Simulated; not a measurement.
# Simulated STM of Cu(100)-p(2x2)-Fe surface alloy, part 2 of 3

Aim: Tersoff-Hamann images and vacuum spectra of Cu(100)-p(2x2)-Fe surface alloy.

Plane-wave DFT, PBEsol, built-in PAW (the session's first sound run).

So far, work function, upper face (eV): step 2 (relaxing the slab) 4.63.

## (3) Images and spectra

This step: plane-wave DFT, PBEsol, built-in PAW; Tersoff-Hamann images.

In the Tersoff-Hamann model the current follows the density of the states between the Fermi level and the bias, at the tip's place. That density is a faint tail, so the mesh is dense, empty bands are added and converged tightly, and narrow windows give the spectrum.

Input file input.yaml:

```yaml
crystal:
  lattice:
    - [5.1053109602, 0.0, 0.0]
    - [0.0, 5.1053109602, 0.0]
    - [0.0, 0.0, 22.715]
  atoms:
    - { symbol: Cu, position: [0.25, 0.25, 0.3742020691] }
    - { symbol: Cu, position: [0.25, 0.75, 0.3742020691] }
    - { symbol: Cu, position: [0.75, 0.25, 0.3742020691] }
    - { symbol: Cu, position: [0.75, 0.75, 0.3742020691] }
    - { symbol: Cu, position: [0.0, 0.0, 0.4536649791] }
    - { symbol: Cu, position: [0.0, 0.5, 0.4536649791] }
    - { symbol: Cu, position: [0.5, 0.0, 0.4536649791] }
    - { symbol: Cu, position: [0.5, 0.5, 0.4536649791] }
    - { symbol: Cu, position: [0.2502742, 0.2502742, 0.531269048] }
    - { symbol: Cu, position: [0.2502742, 0.7497258, 0.531269048] }
    - { symbol: Cu, position: [0.7497258, 0.2502742, 0.531269048] }
    - { symbol: Cu, position: [0.7497258, 0.7497258, 0.531269048] }
    - { symbol: Cu, position: [0.0, 0.0, 0.6071080183] }
    - { symbol: Cu, position: [0.0, 0.5, 0.6057382469] }
    - { symbol: Cu, position: [0.5, 0.0, 0.6057382469] }
    - { symbol: Fe, position: [0.5, 0.5, 0.6083765076], spin: 3.0 }
magnetization:
  spin_polarized: true
kpoints:
  mp_grid: { grid: [12, 12, 1] }
hamiltonian:
  xc: pbesol
scf:
  occupations: { method: fermi_dirac, width: 0.05 }
  convergence: { dr2_threshold: 1.0e-09 }
  n_extra_bands: 31
efield:
  axis: 3
  dipole_correction: true
  ramp_position: 0.97
  ramp_width: 0.06
output:
  band_densities:
    - { e_range: [-0.3, 0] }
    - { e_range: [-1.0, 0] }
    - { e_range: [-2.0, 0] }
    - { e_range: [0, 0.3] }
    - { e_range: [0, 1.0] }
    - { e_range: [0, 2.0] }
    - { e_range: [-2.0, -1.8] }
    - { e_range: [-1.8, -1.6] }
    - { e_range: [-1.6, -1.4] }
    - { e_range: [-1.4, -1.2] }
    - { e_range: [-1.2, -1.0] }
    - { e_range: [-1.0, -0.8] }
    - { e_range: [-0.8, -0.6] }
    - { e_range: [-0.6, -0.4] }
    - { e_range: [-0.4, -0.2] }
    - { e_range: [-0.2, 0.0] }
    - { e_range: [0.0, 0.2] }
    - { e_range: [0.2, 0.4] }
    - { e_range: [0.4, 0.6] }
    - { e_range: [0.6, 0.8] }
    - { e_range: [0.8, 1.0] }
    - { e_range: [1.0, 1.2] }
    - { e_range: [1.2, 1.4] }
    - { e_range: [1.4, 1.6] }
    - { e_range: [1.6, 1.8] }
    - { e_range: [1.8, 2.0] }
  band_residual_tolerance: 0.0001
  dos: { projected: true, e_range: [-5, 4] }
  write_potential: true
  write_density: true
  volumetric_format: npy
```

Launch:

```sh
$ dft run input.yaml --threads 4 --pin off --max-ram 12288MiB --backend cpu --events-out ev --progress --plain --runs-dir out
```

Numbers of over 12 decimals in the logs are rounded to 6 here.

What it wrote:

```text
Warning: the band count 182 (scf.n_extra_bands) hosts the net moment |M| = 3.0000 μB (N_el = 301) but caps the reachable moment at 2·n_bands − N_el = 63.0000 μB, below the 183 bands that the automatic rule leaves for it — a moment growing past the seed, or the majority channel's smearing tail, pins there with fewer empty majority states than that count leaves; raise or omit scf.n_extra_bands unless the cap is intended
[...]
Crystal: 16 atoms, lattice volume = 592.048 Å³
Basis set: ecut = 420 eV, 11555 PW (Γ)
Bands: 182, of which v1, the nominal top of the filled ones, is band 151 counted from 1 (150 counted from 0)
Symmetry: 8 space group operations
k-points: 28 of 144
[...]
Starting moments: Σ|m| = 3 μB on 1 of 16 sites
[...]
SCF iter   1: F=—  HF=-103287.799207 eV  |F-HF|=—  |Δ(HF+E_count)|=         —  Δρ=8.10e-2 (↑7.62e-2 ↓8.10e-2)  dr2=9.71e1  dr2_m=1.33e-1  M=2.968 μB ∫|m|=3.325 μB  β_m=1.00  ethr=3.10e-3  p=-0.000 e·Å  D=-8.24e-6 V/Å  ΔV_dip=0.00 eV  dr2_dipole=1.14e0  V_vac-E_F(+/−)=4.56/4.56 eV  ⟨swp⟩=8.7  Hψ=45831  notcnv=0  defer=330
[...]
SCF iter  20: F=-103273.223632 eV  HF=-103273.223632 eV  |F-HF|=5.24e-10  |Δ(HF+E_count)|=   1.40e-9  Δρ=1.67e-7 (↑1.13e-7 ↓1.67e-7)  dr2=4.48e-10  dr2_m=2.38e-11  M=2.948 μB ∫|m|=3.652 μB  ethr=1.00e-12  p=0.010 e·Å  D=2.95e-3 V/Å  ΔV_dip=-0.07 eV  dr2_dipole=2.75e-11  V_vac-E_F(+/−)=4.63/4.70 eV  ⟨swp⟩=21.1  Hψ=51980  notcnv=0
SCF 1 converged in 20 iterations: F = -103273.223632 eV  dr2 = 4.48e-10
[...]
solved again in the potential of the output density, not every published eigenvalue holds within its bar: in spin ↑, 112 eigenvalues moved, the lowest at band 15; the one that moved furthest (k=12, band 62), published at -52.305 eV, moved by 0.00014 eV, against a bar of 0.00012 eV; in spin ↓, 112 eigenvalues moved, the lowest at band 15; the one that moved furthest (k=0, band 15), published at -82.995 eV, moved by 0. [...]
[...]
SCF converged after 20 iterations
Magnetization: 2.9480 μB (151.9740 up, 149.0260 down)
Absolute magnetization: 3.6634 μB (∫|ρ↑−ρ↓|, with the PAW one-centre terms)
[...]
Per-site moments (μB) at R_I (Å): [(-0.0034718, 1.052970), (-0.0034718, 1.052970), (-0.0034718, 1.052970), (-0.0034718, 1.052970), (-0.00326073, 1.041312), (-0.00716344, 1.040728), (-0.00716344, 1.040728), (-0.00986034, 1.040143), (0.013364, 1.020421), (0.013364, 1.020421), (0.013364, 1.020421), (0.013364, 1.020421), (-0.015411, 1.029831), (0.042420, 1.020421), (0.042420, 1.020421), (2.894137, 1.036896)]
Free energy (F): -103273.223632 eV
[...]
Internal energy: -103273.144531 eV  (E = F + TS)
E sigma→0 (E₀):  -103273.184082 eV
Entropy (-TS):   -0.079102 eV (-4.944 meV/atom)
Fermi energy:    2.206724 eV
Dipole field:    D = 0.002945 V/Å  (p = 0.009634 e·Å, saw-weighted, corrected)
Work function:   Φ+ = 4.6297 eV   Φ− = 4.6967 eV
[...]
--- Band table (eV; the first three rows and the last of 56) ---
  k-point 0 ↑: bands = [... 147 lower, 1.7707, 1.8523, 1.8523, 1.8635, 1.8977, 2.0689, 2.0689, 2.1649, ... 27 higher]
  k-point 1 ↑: bands = [... 147 lower, 1.4046, 1.4287, 1.8512, 1.9158, 1.9492, 2.1411, 2.2328, 2.4027, ... 27 higher]
  k-point 2 ↑: bands = [... 147 lower, 1.0536, 1.0648, 2.0432, 2.0613, 2.0914, 2.3781, 2.3999, 2.4471, ... 27 higher]
  k-point 27 ↓: bands = [... 147 lower, 1.9753, 1.9979, 1.9979, 2.2211, 2.2274, 2.8008, 2.8008, 3.1539, ... 27 higher]
--- Band densities, each state counted as filled ---
  window                                       electrons  max residual (eV)  cut levels
  e_range: [-0.3, 0]                 0.972222 + 2.159722             2.4e-6           0
  e_range: [-1, 0]                   2.673611 + 4.611111             2.4e-6           0
  e_range: [-2, 0]                 25.881944 + 25.437500             2.4e-6           0
  e_range: [0, 0.3]                  0.833333 + 1.486111             1.1e-5           0
  e_range: [0, 1]                    2.694444 + 4.625000             1.7e-5           0
  e_range: [0, 2]                    4.951389 + 7.416667             1.7e-5           0
  e_range: [-2, -1.8]                5.951389 + 5.909722             1.6e-6           0
  e_range: [-1.8, -1.6]              8.833333 + 7.604167             1.6e-6           0
  e_range: [-1.6, -1.4]              6.215278 + 5.444444             2.0e-6           0
  e_range: [-1.4, -1.2]              1.250000 + 1.062500             1.7e-6           0
  e_range: [-1.2, -1]                0.958333 + 0.805556             2.1e-6           0
  e_range: [-1, -0.8]                0.444444 + 0.638889             2.1e-6           0
  e_range: [-0.8, -0.6]              0.555556 + 0.763889             2.1e-6           0
  e_range: [-0.6, -0.4]              0.562500 + 0.659722             2.1e-6           0
  e_range: [-0.4, -0.2]              0.527778 + 1.034722             2.1e-6           0
  e_range: [-0.2, 0]                 0.583333 + 1.513889             2.4e-6           0
  e_range: [0, 0.2]                  0.555556 + 0.930556             3.9e-6           0
  e_range: [0.2, 0.4]                0.520833 + 1.111111             1.1e-5           0
  e_range: [0.4, 0.6]                0.645833 + 1.013889             1.1e-5           0
  e_range: [0.6, 0.8]                0.361111 + 0.847222             1.7e-5           0
  e_range: [0.8, 1]                  0.611111 + 0.722222             7.0e-6           0
  e_range: [1, 1.2]                  0.222222 + 0.687500             6.1e-6           0
  e_range: [1.2, 1.4]                0.645833 + 0.506944             6.3e-6           0
  e_range: [1.4, 1.6]                0.388889 + 0.638889             4.3e-6           0
  e_range: [1.6, 1.8]                0.444444 + 0.500000             6.5e-6           0
  e_range: [1.8, 2]                  0.555556 + 0.458333             7.5e-6           0
```

The job ended after 4.9 min (4 threads of Intel Xeon Platinum 8488C (Sapphire Rapids), shared host; peak memory 6.6 GiB).

This step gave:

| Quantity | Value |
| --- | --- |
| energy at zero smearing | -103273.1841 eV |
| total moment | 2.948 μB |
| work function, upper face | 4.630 eV |
| work function, lower face | 4.697 eV |
| dipole along the normal | 0.009634 e·Å |
| decay constant at -0.3 V | 1.145 Å⁻¹ |
| decay constant at -1 V | 1.178 Å⁻¹ |
| decay constant at -2 V | 1.226 Å⁻¹ |
| decay constant at +0.3 V | 1.111 Å⁻¹ |
| decay constant at +1 V | 1.075 Å⁻¹ |
| decay constant at +2 V | 0.9726 Å⁻¹ |
| step between the vacuum levels | -0.06691 eV |

Tip height over the top atom over a1 and a2. Constant current at the density 1.632e-04 e/Å^3, sample bias +1 V, tip polarisation 0.4 along the up spin.

Values in Å, 12 rows by 16 columns, each cell a mean:
```
3.43 3.43 3.44 3.44 3.45 3.47 3.48 3.49 3.49 3.49 3.48 3.46 3.45 3.44 3.44 3.43
3.44 3.44 3.44 3.45 3.47 3.48 3.49 3.50 3.51 3.50 3.49 3.48 3.46 3.45 3.44 3.44
3.45 3.45 3.46 3.47 3.49 3.51 3.53 3.54 3.54 3.54 3.52 3.51 3.49 3.47 3.46 3.45
3.46 3.46 3.48 3.49 3.51 3.53 3.55 3.57 3.57 3.57 3.55 3.53 3.51 3.49 3.47 3.46
3.48 3.48 3.49 3.51 3.54 3.56 3.58 3.60 3.60 3.59 3.58 3.56 3.53 3.51 3.49 3.48
3.48 3.49 3.50 3.52 3.55 3.57 3.59 3.61 3.61 3.60 3.59 3.57 3.54 3.52 3.50 3.49
3.48 3.48 3.50 3.52 3.54 3.56 3.59 3.60 3.60 3.60 3.58 3.56 3.54 3.51 3.49 3.48
3.47 3.47 3.48 3.50 3.52 3.55 3.57 3.58 3.58 3.58 3.56 3.54 3.52 3.50 3.48 3.47
3.45 3.45 3.46 3.48 3.50 3.51 3.53 3.54 3.55 3.54 3.53 3.51 3.49 3.48 3.46 3.45
3.44 3.44 3.45 3.46 3.47 3.49 3.50 3.52 3.52 3.51 3.50 3.49 3.47 3.46 3.45 3.44
3.43 3.43 3.44 3.44 3.46 3.47 3.48 3.49 3.49 3.49 3.48 3.47 3.45 3.44 3.44 3.43
3.43 3.43 3.43 3.44 3.45 3.46 3.47 3.48 3.48 3.48 3.47 3.46 3.45 3.44 3.43 3.43
```
Columns: a1 from 0 to 0.944; rows upwards: a2 from 0 to 0.944.

Tip height over the top atom over a1 and a2. Constant current at the density 5.062e-04 e/Å^3, sample bias +2 V.

Ten even steps from '0' (3.44 Å) to '9' (3.63 Å):
```
000000112221100000
000001122222110000
000011233333211000
000112344544321100
001123456665432110
111234677777643211
112345788988754321
122346789998764322
222356799999765322
122346789998764322
112345788988754321
111234677777643211
001123456665432110
000112344544321100
000011233333211000
000001122222110000
000000112221100000
000000111211100000
```
Columns: a1 from 0 to 0.944; rows upwards: a2 from 0 to 0.944.

Tip height over the top atom over a1 and a2. Constant current at the density 5.048e-04 e/Å^3, sample bias +2 V, tip polarisation 0.4 along the up spin.

Ten even steps from '0' (3.44 Å) to '9' (3.62 Å):
```
000000112221100000
000001122222110000
000011233333211000
000112344544321100
001123456665432110
111234567776543211
112345688988654321
122346789998764322
222356799999765322
122346789998764322
112345688988654321
111234567776543211
001123456665432110
000112344544321100
000011233333211000
000001122222110000
000000112221100000
000000111211100000
```
Columns: a1 from 0 to 0.944; rows upwards: a2 from 0 to 0.944.

Tip height over the top atom over a1 and a2. Constant current at the density 4.542e-05 e/Å^3, sample bias -0.3 V, tip polarisation 0.4 along the up spin.

Ten even steps from '_' (3.43 Å) to '@' (3.54 Å):
```
____..::--++**%%@@@@@@%%**++--::..__
__....::--++**%%@@@@@@%%**++--::....
..::::--==++**%%%%@@%%%%**++==--::::
------==++**##%%%%%%%%%%##**++==----
++++++++****####%%%%%%####****++++++
##******########%%%%%%########******
%%%%%%%%%%##################%%%%%%%%
@@@@@@%%%%%%%%##########%%%%%%%%@@@@
@@@@@@@@%%%%%%##########%%%%%%@@@@@@
@@@@@@%%%%%%%%##########%%%%%%%%@@@@
%%%%%%%%%%##################%%%%%%%%
##******########%%%%%%########******
++++++++****####%%%%%%####****++++++
------==++**##%%%%%%%%%%##**++==----
..::::--==++**%%%%@@%%%%**++==--::::
__....::--++**%%@@@@@@%%**++--::....
____..::--++**%%@@@@@@%%**++--::..__
______..--++##%%@@@@@@%%##++--..____
```
Columns: a1 from 0 to 0.944; rows upwards: a2 from 0 to 0.944.

Density over a1 and a2. Constant height 3.5 Å over the top atom, sample bias -1 V.

Ten even steps from '0' (7.63 × 1e-5 e/Å³) to '9' (9.82 × 1e-5 e/Å³):
```
112235689998653221
122234678887643222
222334567776543322
333334455555443333
554443333433334445
666543322222334566
887653211111235678
998753210001235789
998754210001245789
998753210001235789
887653211111235678
666543322222334566
554443333433334445
333334455555443333
222334567776543322
122234678887643222
112235689998653221
111235689998653211
```
Columns: a1 from 0 to 0.944; rows upwards: a2 from 0 to 0.944.

Table of local density of states 4 A over the top atom by energy, zero at the Fermi level; values in e/(Å³ eV):

| energy (eV) | mean over the cell | over Fe (atom 16) | over Cu (atom 13) |
| --- | --- | --- | --- |
| -1.90 | 1.6e-5 | 1.4e-5 | 1.8e-5 |
| -1.70 | 1.6e-5 | 1.3e-5 | 2.0e-5 |
| -1.50 | 1.1e-5 | 9.9e-6 | 1.2e-5 |
| -1.30 | 1.2e-5 | 1.2e-5 | 1.2e-5 |
| -1.10 | 1.0e-5 | 1.1e-5 | 9.2e-6 |
| -0.90 | 9.4e-6 | 8.9e-6 | 1.0e-5 |
| -0.70 | 8.7e-6 | 7.8e-6 | 9.4e-6 |
| -0.50 | 1.6e-5 | 1.2e-5 | 1.6e-5 |
| -0.30 | 5.6e-5 | 5.2e-5 | 5.2e-5 |
| -0.10 | 4.3e-5 | 3.8e-5 | 3.8e-5 |
| 0.10 | 3.7e-5 | 3.2e-5 | 3.7e-5 |
| 0.30 | 6.0e-5 | 6.3e-5 | 5.2e-5 |
| 0.50 | 5.5e-5 | 9.1e-5 | 3.7e-5 |
| 0.70 | 4.6e-5 | 6.0e-5 | 3.7e-5 |
| 0.90 | 7.9e-5 | 9.9e-5 | 7.1e-5 |
| 1.10 | 6.3e-5 | 1.0e-4 | 4.0e-5 |
| 1.30 | 1.3e-4 | 1.7e-4 | 1.1e-4 |
| 1.50 | 1.4e-4 | 1.7e-4 | 1.3e-4 |
| 1.70 | 1.9e-4 | 2.2e-4 | 1.7e-4 |
| 1.90 | 1.7e-4 | 1.8e-4 | 1.7e-4 |

Table of spin polarisation of the vacuum states at 4 A by energy, zero at the Fermi level:

| energy (eV) | mean over the cell | over Fe (atom 16) | over Cu (atom 13) |
| --- | --- | --- | --- |
| -1.90 | 0.0551 | 0.276 | -0.111 |
| -1.70 | -0.168 | 0.123 | -0.268 |
| -1.50 | 0.126 | 0.370 | 0.0751 |
| -1.30 | -0.0304 | 0.156 | -0.144 |
| -1.10 | 0.185 | 0.323 | 0.170 |
| -0.90 | -0.107 | 0.191 | -0.238 |
| -0.70 | -0.106 | 0.245 | -0.239 |
| -0.50 | -0.122 | 0.413 | -0.254 |
| -0.30 | -0.347 | -0.142 | -0.351 |
| -0.10 | 0.125 | 0.567 | 0.0955 |
| 0.10 | 0.0159 | 0.382 | -0.0833 |
| 0.30 | 0.0593 | 0.132 | 0.0897 |
| 0.50 | -0.0268 | -0.237 | 0.289 |
| 0.70 | -0.0141 | -0.118 | 0.156 |
| 0.90 | 0.0507 | 0.0521 | 0.0661 |
| 1.10 | -0.504 | -0.597 | -0.353 |
| 1.30 | 0.125 | 0.134 | 0.0417 |
| 1.50 | 0.0211 | -0.110 | 0.124 |
| 1.70 | -0.0989 | -0.0103 | -0.185 |
| 1.90 | 0.0996 | 0.0869 | 0.0809 |

States from 0 to 0.3 eV. Table of planar mean of the window's density by height over the top atom:

| height over the top atom (Å) | planar mean of the window's density (e/Å³) |
| --- | --- |
| 1.50 | 0.00279 |
| 1.75 | 0.00173 |
| 2.00 | 0.00104 |
| 2.25 | 6.1e-4 |
| 2.50 | 3.6e-4 |
| 2.75 | 2.1e-4 |
| 3.00 | 1.2e-4 |
| 3.25 | 7.1e-5 |
| 3.50 | 4.1e-5 |
| 3.75 | 2.4e-5 |
| 4.00 | 1.3e-5 |
| 4.25 | 7.7e-6 |
| 4.50 | 4.4e-6 |
| 4.75 | 2.5e-6 |
| 5.00 | 1.4e-6 |
| 5.25 | 8.1e-7 |
| 5.50 | 4.6e-7 |
| 5.75 | 2.6e-7 |
| 6.00 | 1.5e-7 |
| 6.25 | 8.4e-8 |
| 6.50 | 4.8e-8 |
| 6.75 | 2.7e-8 |
| 7.00 | 1.5e-8 |

Projected DOS per atom over height of the atomic layer and energy from the Fermi level. Layers: Cu4 Cu4 Cu4 FeCu3 from below.

Ten even steps from '_' (0.06 states/eV) to '@' (5.67 states/eV), each cell a mean:
```
________
________
________
________
________
________
________
________
______..
______..
______..
________
..______
@@++==++
%%++++##
%%++==##
++++++++
--++++--
::==--::
..====..
..--==..
__..::__
```
Columns: height of the atomic layer (Å) from 8.5 to 13.8; rows upwards: energy from the Fermi level (eV) from -4.97 to 3.92.

Spin density in the ca plane at fractional y = 0.500, with atoms of Cu and Fe within 0.2 Å of it.

Values in e/Å³, 8 rows by 16 columns, each cell a mean:
```
0.0 0.0 0.0 0.0 0.0 0.0 0.0 0.0 0.0 0.0 0.0 0.0 0.0 0.0 0.0 0.0
0.0 0.0 0.0 0.0 0.0 0.0 0.0 0.0 0.0 0.0 0.0 0.0 0.0 0.0 0.0 0.0
0.0 0.0 0.0 0.0 0.0 0.0 0.0 0.1 0.2 0.0 0.0 0.0 0.0 0.0 0.0 0.0
0.0 0.0 0.0 0.0 0.0 0.0 0.0 1.0 2.5 0.1 0.0 0.0 0.0 0.0 0.0 0.0
0.0 0.0 0.0 0.0 0.0 0.0 0.0 0.6 1.4 0.1 0.0 0.0 0.0 0.0 0.0 0.0
0.0 0.0 0.0 0.0 0.0 0.0 0.0 0.0 0.1 0.0 0.0 0.0 0.0 0.0 0.0 0.0
0.0 0.0 0.0 0.0 0.0 0.0 0.0 0.0 0.0 0.0 0.0 0.0 0.0 0.0 0.0 0.0
0.0 0.0 0.0 0.0 0.0 0.0 0.0 0.0 0.1 0.0 0.0 0.0 0.0 0.0 0.0 0.0
```
Columns run along c (16.0 Å, from fractional 0.26 to 0.96 of the cell), rows up along a (5.1 Å). Atoms in or near the plane, at fractional coordinates: Cu at (0.45, 0.00), Cu at (0.45, 0.50), Cu at (0.61, 0.00), Fe at (0.61, 0.50).

Band density in the ca plane at fractional y = 0.500, with atoms of Cu and Fe within 0.2 Å of it.

Ten steps, logarithmic in the rise over the least value, from '0' (0.0 Å⁻³) to '9' (1.6 Å⁻³), each cell a mean:
```
00000000000243100000034211000000000000000000
00000000000011000000012111000000000000000000
00000000000000000000011111000000000000000000
00000000000000000001122211000000000000000000
00000000000000000001244421000000000000000000
00000000000122000001368631000000000000000000
00000000000254100001379731000000000000000000
00000000000243100001379731000000000000000000
00000000000011000001356531000000000000000000
00000000000000000001223221000000000000000000
00000000000000000000111111000000000000000000
00000000000000000000011111000000000000000000
00000000000122000000023111000000000000000000
00000000000254100000145311000000000000000000
```
Columns run along c (16.0 Å, from fractional 0.26 to 0.96 of the cell), rows up along a (5.1 Å). Atoms in or near the plane, at fractional coordinates: Cu at (0.45, 0.00), Cu at (0.45, 0.50), Cu at (0.61, 0.00), Fe at (0.61, 0.50).

Band density in the ca plane at fractional y = 0.500, with atoms of Cu and Fe within 0.2 Å of it.

Ten steps, logarithmic in the rise over the least value, from '0' (0.0 Å⁻³) to '9' (2.3 Å⁻³), each cell a mean:
```
00000000001365210000146321000000000000000000
00000010000122100000022211000000000000000000
00000011000010000001111111000000000000000000
00000011100000000011122211000000000000000000
00000011000111000111244421000000000000000000
00000000001243100011368631000000000000000000
00000000001476210011379731000000000000000000
00000000001365210011379731000000000000000000
00000001000122100111356531000000000000000000
00000011000000000111233321000000000000000000
00000011000000000011112211000000000000000000
00000011000111000000111111000000000000000000
00000000001243100000134221000000000000000000
00000000001476210000257421000000000000000000
```
Columns run along c (16.0 Å, from fractional 0.26 to 0.96 of the cell), rows up along a (5.1 Å). Atoms in or near the plane, at fractional coordinates: Cu at (0.45, 0.00), Cu at (0.45, 0.50), Cu at (0.61, 0.00), Fe at (0.61, 0.50).

By hand: a state at energy E under a flat barrier decays with κ = 0.512 √(barrier in eV) Å⁻¹. For the window at +0.3 V the mean barrier is 4.63 − (+0.15) = 4.48 eV, so κ = 1.08 Å⁻¹ for states at the zone centre; the fit gives 1.11 Å⁻¹. It is larger, as for states with momentum along the surface, which decay faster.

Over the biases and setpoints the corrugation runs from 0.057 to 0.21 Å.

(Continued in part 3 of 3.)

[Logs are printed without paths, hosts, clocks, repeated set-up lines and the standing remarks that a program may print on its own settings, such as how far it seeks lower states.]

[Hosts, paths, dates, database ids (printed as entryN), source tags and the programs' standing remarks are cut or masked in the printed files.]
